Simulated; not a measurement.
# Puckered SnS bilayer (AA) in a perpendicular field, part 3 of 3

Wanted: the out-of-plane response of the puckered SnS bilayer (AA). A positive field points along +c.

Plane-wave DFT, PBE-D3(BJ), built-in PAW.

So far. Step 9 (Single point, field -0.2 V/Å): The dipole is -0.203 e·Å, and the gap 0.990 eV. Step 10 (Atoms held, field 0.3 V/Å): The dipole is 0.305 e·Å, and the gap 0.947 eV.

## (11) Atoms held, field -0.3 V/Å

input.yaml reads:

```yaml
crystal:
  lattice:
    - [4.1559368069, 0.0, 0.0]
    - [0.0, 4.0610684061, 0.0]
    - [0.0, 0.0, 26.9256514461]
  atoms:
    - { symbol: Sn, position: [0.0299090706, 0.0, 0.3342537512] }
    - { symbol: S, position: [0.4737616819, 0.5, 0.3446433381] }
    - { symbol: S, position: [0.9738991818, 0.0, 0.4304710225] }
    - { symbol: Sn, position: [0.5224300656, 0.5, 0.4409040904] }
    - { symbol: Sn, position: [0.0224300656, 0.0, 0.5590959096] }
    - { symbol: S, position: [0.4738991818, 0.5, 0.5695289775] }
    - { symbol: S, position: [0.9737616819, 0.0, 0.6553566619] }
    - { symbol: Sn, position: [0.5299090706, 0.5, 0.6657462488] }
kpoints:
  mp_grid: { grid: [10, 12, 1] }
  band_path:
    path:
      - [0, 0, 0]
      - [0.5, 0, 0]
      - [0.5, 0.5, 0]
      - [0, 0, 0]
      - [0, 0.5, 0]
      - [0.5, 0.5, 0]
    npoints: 16
hamiltonian:
  xc: pbe
  dispersion: d3bj
scf:
  occupations: { method: fermi_dirac, width: 0.02585 }
  convergence: { dr2_threshold: 1.0e-10 }
efield:
  axis: 3
  dipole_correction: true
  ramp_position: 0.9635
  ramp_width: 0.0729
  amplitude: -0.3
output:
  write_potential: true
  write_density: true
  volumetric_format: npy
```

On the command line:

```
$ dft run input.yaml --threads 4 --pin off --max-ram 8192MiB --backend cpu --events-out ev --progress --plain --runs-dir out
```

Numbers of over 12 decimals in the logs are rounded to 6 here.

Log:

```text
[...]
Crystal: 8 atoms, lattice volume = 454.439 Å³
Basis set: ecut = 420 eV, 8869 PW (Γ)
Bands: 48, of which v1, the nominal top of the filled ones, is band 40 counted from 1 (39 counted from 0)
Symmetry: 2 space group operations
k-points: 42 of 120 (time reversal used)
[...]
k-point 0: bands = [... 36 lower, -0.9715, -0.9684, 0.2144, 0.9350, 1.9683, 3.3233, 4.1731, 4.3043, ... 4 higher]
  k-point 1: bands = [... 36 lower, -0.9359, -0.7463, 0.1771, 0.9087, 2.0169, 3.3693, 4.2290, 4.4160, ... 4 higher]
  k-point 2: bands = [... 36 lower, -0.5011, -0.3074, 0.0741, 0.8085, 2.1779, 3.4879, 3.8906, 4.2854, ... 4 higher]
  k-point 41: bands = [... 36 lower, -1.3679, -1.3394, -0.4360, -0.4197, 4.0672, 4.1879, 4.3871, 4.4013, ... 4 higher]
[key lines of the parts left out:]
SCF converged after 15 iterations
Free energy (F): -27710.591058 eV
Fermi energy:    1.498333 eV
Dipole field:    D = -0.121541 V/Å  (p = -0.305236 e·Å, saw-weighted, corrected)
```

Elapsed: 61 s, on 4 threads of Arm Neoverse V1, shared host; peak memory 1.4 GiB.

The dipole is -0.305 e·Å, and the gap 0.947 eV.

## (12) Single point, field 0.4 V/Å

Edit input.yaml of step 11 so:

```diff
@@ -34,5 +34,5 @@
   dipole_correction: true
-  ramp_position: 0.9635
-  ramp_width: 0.0729
-  amplitude: -0.3
+  ramp_position: 0.9291
+  ramp_width: 0.1419
+  amplitude: 0.4
 output:
```

Log:

```text
[...]
Crystal: 8 atoms, lattice volume = 454.439 Å³
Basis set: ecut = 420 eV, 8869 PW (Γ)
Bands: 48, of which v1, the nominal top of the filled ones, is band 40 counted from 1 (39 counted from 0)
Symmetry: 2 space group operations
k-points: 42 of 120 (time reversal used)
[...]
k-point 0: bands = [... 36 lower, -0.9445, -0.9443, 0.2006, 0.9407, 1.9449, 3.2700, 3.9329, 4.2757, ... 4 higher]
  k-point 1: bands = [... 36 lower, -0.9284, -0.7205, 0.1637, 0.9143, 1.9938, 3.3186, 3.9868, 4.3900, ... 4 higher]
  k-point 2: bands = [... 36 lower, -0.5344, -0.2843, 0.0633, 0.8139, 2.1557, 3.4469, 3.8703, 4.1453, ... 4 higher]
  k-point 41: bands = [... 36 lower, -1.3838, -1.3464, -0.4347, -0.4135, 4.0310, 4.1881, 4.3850, 4.4071, ... 4 higher]
[key lines of the parts left out:]
SCF converged after 15 iterations
Free energy (F): -27710.626678 eV
Fermi energy:    1.499819 eV
Dipole field:    D = 0.162131 V/Å  (p = 0.407174 e·Å, saw-weighted, corrected)
```

Run time: 63 s. Hardware: 4 threads; peak memory 1.3 GiB.

The dipole is 0.407 e·Å, and the gap 0.897 eV.

## (13) Single point, field -0.4 V/Å

Edit input.yaml of step 12 so:

```diff
@@ -36,3 +36,3 @@
   ramp_width: 0.1419
-  amplitude: 0.4
+  amplitude: -0.4
 output:
```

Log:

```text
[...]
Crystal: 8 atoms, lattice volume = 454.439 Å³
Basis set: ecut = 420 eV, 8869 PW (Γ)
Bands: 48, of which v1, the nominal top of the filled ones, is band 40 counted from 1 (39 counted from 0)
Symmetry: 2 space group operations
k-points: 42 of 120 (time reversal used)
[...]
k-point 0: bands = [... 36 lower, -0.9439, -0.9437, 0.2013, 0.9413, 1.9456, 3.2706, 3.9327, 4.2763, ... 4 higher]
  k-point 1: bands = [... 36 lower, -0.9277, -0.7199, 0.1643, 0.9149, 1.9945, 3.3191, 3.9866, 4.3906, ... 4 higher]
  k-point 2: bands = [... 36 lower, -0.5338, -0.2836, 0.0639, 0.8146, 2.1564, 3.4475, 3.8709, 4.1451, ... 4 higher]
  k-point 41: bands = [... 36 lower, -1.3832, -1.3458, -0.4341, -0.4128, 4.0317, 4.1887, 4.3857, 4.4078, ... 4 higher]
[key lines of the parts left out:]
SCF converged after 16 iterations
Free energy (F): -27710.626678 eV
Fermi energy:    1.500460 eV
Dipole field:    D = -0.162134 V/Å  (p = -0.407182 e·Å, saw-weighted, corrected)
```

Wall time 63 s (4 threads); peak memory 1.4 GiB.

The dipole is -0.407 e·Å, and the gap 0.897 eV.

## (14) Response, atoms held

This step: plane-wave DFT, PBE-D3(BJ), built-in PAW; response to a field along the normal, atoms held.

The dipoles give the slope, and the difference of two potentials shows where the field is screened.

This step gave:

| Quantity | Value |
| --- | --- |
| equivalent conductor thickness p/(ε₀AE) | 10.90 Å |
| distance between the outer atoms | 8.926 Å |

Dipole of the cell against applied field:

```tsv
applied field (V/Å)	dipole of the cell (e·Å)
-0.400	-0.407
-0.300	-0.305
-0.200	-0.203
-0.100	-0.102
-0.050	-0.0508
0.000	-5.2e-7
0.050	0.0508
0.100	0.102
0.200	0.203
0.300	0.305
0.400	0.407
```

Local field over the applied field, running mean. From the potentials at -0.05 and 0.05 V/Å; running mean over 2.8 Å. Local field over applied field against z:

```tsv
z (Å)	local field over applied field
5	0.991
6	0.937
7	0.717
8	0.382
9	0.124
10	0.0506
11	0.0445
12	0.102
13	0.172
14	0.170
15	0.0940
16	0.0456
17	0.0497
18	0.139
19	0.405
20	0.740
21	0.944
22	0.992
```

Electrons, planar mean, per unit field. Table of induced electron density by z:

z (Å), induced electron density (e/Å³ per V/Å) and a bar from the least value:
```
      4.5    0.00001 ###############
      5.0    0.00003 ###############
      5.5    0.00010 ################
      6.0    0.00026 ################
      6.5    0.00067 ##################
      7.0    0.00157 #####################
      7.5    0.00304 ###########################
      8.0    0.00375 ##############################
      8.5    0.00164 ######################
      9.0   -0.00051 #############
      9.5   -0.00059 #############
     10.0    0.00063 ##################
     10.5   -0.00009 ###############
     11.0   -0.00043 #############
     11.5    0.00094 ###################
     12.0   -0.00002 ###############
     12.5   -0.00188 ########
     13.0   -0.00189 ########
     13.5    0.00017 ################
     14.0    0.00207 #######################
     14.5    0.00166 ######################
     15.0   -0.00027 ##############
     15.5   -0.00076 ############
     16.0    0.00054 #################
     16.5   -0.00005 ###############
     17.0   -0.00059 #############
     17.5    0.00082 ##################
     18.0    0.00024 ################
     18.5   -0.00204 #######
     19.0   -0.00384 
     19.5   -0.00281 ####
     20.0   -0.00140 ##########
     20.5   -0.00059 #############
     21.0   -0.00023 ##############
     21.5   -0.00008 ###############
     22.0   -0.00003 ###############
     22.5   -0.00001 ###############
```

The smaller of the gaps on the path and on the k-mesh, counted as 0 under 0.03 eV. Table of gap by applied field:

```tsv
applied field (V/Å)	gap (eV)
-0.400	0.897
-0.300	0.947
-0.200	0.991
-0.100	1.03
-0.050	1.04
0.000	1.05
0.050	1.04
0.100	1.03
0.200	0.991
0.300	0.947
0.400	0.897
```

By hand: between -0.05 and 0.05 V/Å the dipole changes by 0.1017 e·Å, a slope of 1.017 e·Å²/V. A perfect conductor of thickness t has p = ε₀AEt, so t = 180.95 × 1.017 / 16.878 = 10.90 Å (e/ε₀ = 180.95 V·Å, A in Å²).

The induced dipole is that of a conductor 10.90 Å thick.

## (15) Summary of results

```yaml
gap_without_field: 1.05 eV
ionisation_energy_upper_face: 4.42 eV
electron_affinity_upper_face: 3.38 eV
equivalent_conductor_thickness_atoms_held: 10.9 Å
```

In words: The induced dipole equals that of a perfect conductor 10.90 Å thick, while the outer atoms lie 8.93 Å apart; an out-of-plane ε follows only once a thickness t is chosen, by 1 − 1/ε = 10.90 Å / t. The gap goes from 1.05 eV to 0.90 eV at -0.4 V/Å. With the field reversed the gap is 0.90 eV at 0.4 V/Å. Semilocal functionals give gaps that are too small, and excitons are not included. Spin-orbit coupling is left out, which matters for the bands of elements this heavy.

[Logs are printed without paths, hosts, clocks, repeated set-up lines and the standing remarks that a program may print on its own settings, such as how far it seeks lower states.]

[Hosts, paths, dates, database ids (printed as entryN), source tags and the programs' standing remarks are cut or masked in the printed files.]

[Maps of the electrostatic potential energy from the program leave out the sawtooth potential of an applied field or a dipole correction, so their vacuum need not be flat; planar profiles and work functions include it.]
